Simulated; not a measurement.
# Random alloy of the zinc-blende GaP-GaAs line, x = 0.625 (64 atoms), relaxed: mesh and functional compared

Which bonds does the relaxation leave, and how do the Kohn-Sham gap, forces and pressure change with k-mesh and functional?

Calculated with an electronic-structure code: Kohn-Sham DFT, PBE, PAW (set soft_2), plane waves; cutoff 420 eV, Γ point, fermi-dirac smearing of 0.025 eV.

**The cell**

The cell holds 64 atoms: 32 Ga, 12 P and 20 As. Cell: a = 11.320 Å, b = 11.320 Å, c = 11.320 Å, α = 90.0°, β = 90.0°, γ = 90.0°. It derives from GaP (zinc-blende GaP-GaAs) and GaAs, repeated 2×2×2. Zinc-blende GaP-GaAs: 64 atoms, 20 of 32 P sites given to As at random, cell and internal coordinates interpolated linearly between the end members (Vegard's rule); not relaxed, displaced by a Gaussian of 0.02 Å. Lattice constants are starting values near those of PBE.

Cell and atoms were relaxed with PBE. The walk converged after 3 steps by the program's count, with a largest force component of 0.0148 eV/Å; it began at an r.m.s. force component of 0.34 eV/Å. The edges went from 11.320, 11.320, 11.320 to 11.318, 11.316, 11.318 Å, and the volume from 22.665 to 22.651 Å³ an atom (-0.1 %).

The input of the reference single point:

```yaml
crystal:
  lattice:
    - [11.31834, 0.00164, -0.00128]
    - [0.00164, 11.31645, 0.00194]
    - [-0.00128, 0.00194, 11.31833]
  atoms:
    - { symbol: Ga, position: [0.99669, 0.00259, 0.00382] }
    - { symbol: P, position: [0.12295, 0.12369, 0.12393] }
    - { symbol: Ga, position: [0.00281, 0.24675, 0.24608] }
    - { symbol: As, position: [0.12392, 0.37632, 0.37282] }
    [... 58 atom lines left out ...]
    - { symbol: Ga, position: [0.75064, 0.75117, 0.4931] }
    - { symbol: As, position: [0.8741, 0.87432, 0.62518] }
kpoints:
  mp_grid: { grid: [1, 1, 1] }
hamiltonian:
  xc: pbe
scf:
  occupations: { method: fermi_dirac, width: 0.025 }
output:
  forces: true
  stress: true
  populations: true
  dos:
    method: { smearing: { sigma: 0.08 } }
    de: 0.05
    projected: { site_lists: { As: [As], Ga: [Ga], P: [P] } }
  eigenvalues: true
  write_density: true
  write_potential: true
  volumetric_format: npy
```

**Bonds after relaxation**

Bonds by pair of elements; cutoffs follow the first minimum of g(r), held within bounds set by covalent radii, and pairs that aren't listed don't count as bonded:

| pair A-B | cutoff (Å) | bonds | mean length (Å) | spread (Å) | shortest (Å) | B about A | A about B |
| --- | --- | --- | --- | --- | --- | --- | --- |
| Ga-As | 2.88 | 80 | 2.48 | 0.008 | 2.46 | 2.5 | 4 |
| Ga-P | 2.83 | 48 | 2.41 | 0.01 | 2.39 | 1.5 | 4 |

How many atoms have how many bonded neighbours:

| element | mean | 4 |
| --- | --- | --- |
| As | 4 | 20 |
| Ga | 4 | 32 |
| P | 4 | 12 |

**Levels of theory**

Single points at the relaxed geometry:

```
functional  k-mesh  Kohn-Sham gap (eV)  pressure (GPa)  r.m.s. force component (eV/Å)  SCF cycles     time
       PBE   1×1×1               0.611           -0.02                          0.005           9     38 s
       PBE   2×2×2               0.625           -0.22                          0.012           8  5.9 min
     HSE06   1×1×1               1.555           -2.05                          0.015          27   11 min
    r2SCAN   1×1×1               1.101           -2.62                          0.017           9     93 s
    PBEsol   1×1×1               0.536           -2.87                          0.009           8     36 s
```

The gap is that between the highest filled and lowest empty Kohn-Sham level on the run's k-points. Cutoffs: 420 eV for PBE, HSE06 and PBEsol; 500 eV for r2SCAN. Times come from shared hosts and are rough.

**Findings**

The Kohn-Sham gap is 0.61 eV with PBE on the 1×1×1 mesh and 0.63 eV on 2×2×2. On the 1×1×1 mesh HSE06 changes the gap by +0.94 eV against PBE. Carrying that shift over to the 2×2×2 mesh gives 0.63 + 0.94 = 1.57 eV, an estimate that takes the shift to be alike at all k-points. On the reference's mesh the gap changes with r2SCAN by +0.49 eV and PBEsol by -0.07 eV. Against the reference the pressure changes with HSE06 by -2.0 GPa, r2SCAN by -2.6 GPa and PBEsol by -2.9 GPa; a negative change means a smaller volume than PBE would take. The denser mesh moves the energy by -86.8 meV/atom and the pressure by -0.20 GPa, so the reference mesh, on which the relaxation ran, isn't converged.

Limits: All single points share the geometry relaxed with PBE. One random arrangement of the atoms on their sites. In some runs the program notes that it cut back its work space to fit the memory limit, the exchange threshold is loose for the stress and the SCF threshold is loose for the stress. Spin–orbit coupling is left out; it splits the top valence bands of compounds with Ge, As, Se, Sb or Te and narrows their gaps.

Wall times in the study that this comes from, which may hold more runs than are used here (Ga8As5P3, 64 atoms), all on 4 threads of Intel Xeon Platinum 8259CL at 2.50GHz (Skylake/Cascade Lake), shared host:

| run | level | k-mesh | cutoff | wall time |
| --- | --- | --- | --- | --- |
| SCF | PBE | 1×1×1 | 420 eV | 20 s |
| cell relaxation | PBE | 1×1×1 | 420 eV | 79 s |
| SCF and DOS | PBE | 1×1×1 | 420 eV | 38 s |
| SCF and DOS | PBE | 2×2×2 | 420 eV | 5.9 min |
| SCF and DOS | HSE06 | 1×1×1 | 420 eV | 11 min |
| SCF and DOS | r2SCAN | 1×1×1 | 500 eV | 93 s |
| SCF and DOS | PBEsol | 1×1×1 | 420 eV | 36 s |

[Logs are printed without paths, hosts, clocks, repeated set-up lines and the standing remarks that a program may print on its own settings, such as how far it seeks lower states.]

[Hosts, paths, dates, database ids (printed as entryN), source tags and the programs' standing remarks are cut or masked in the printed files.]
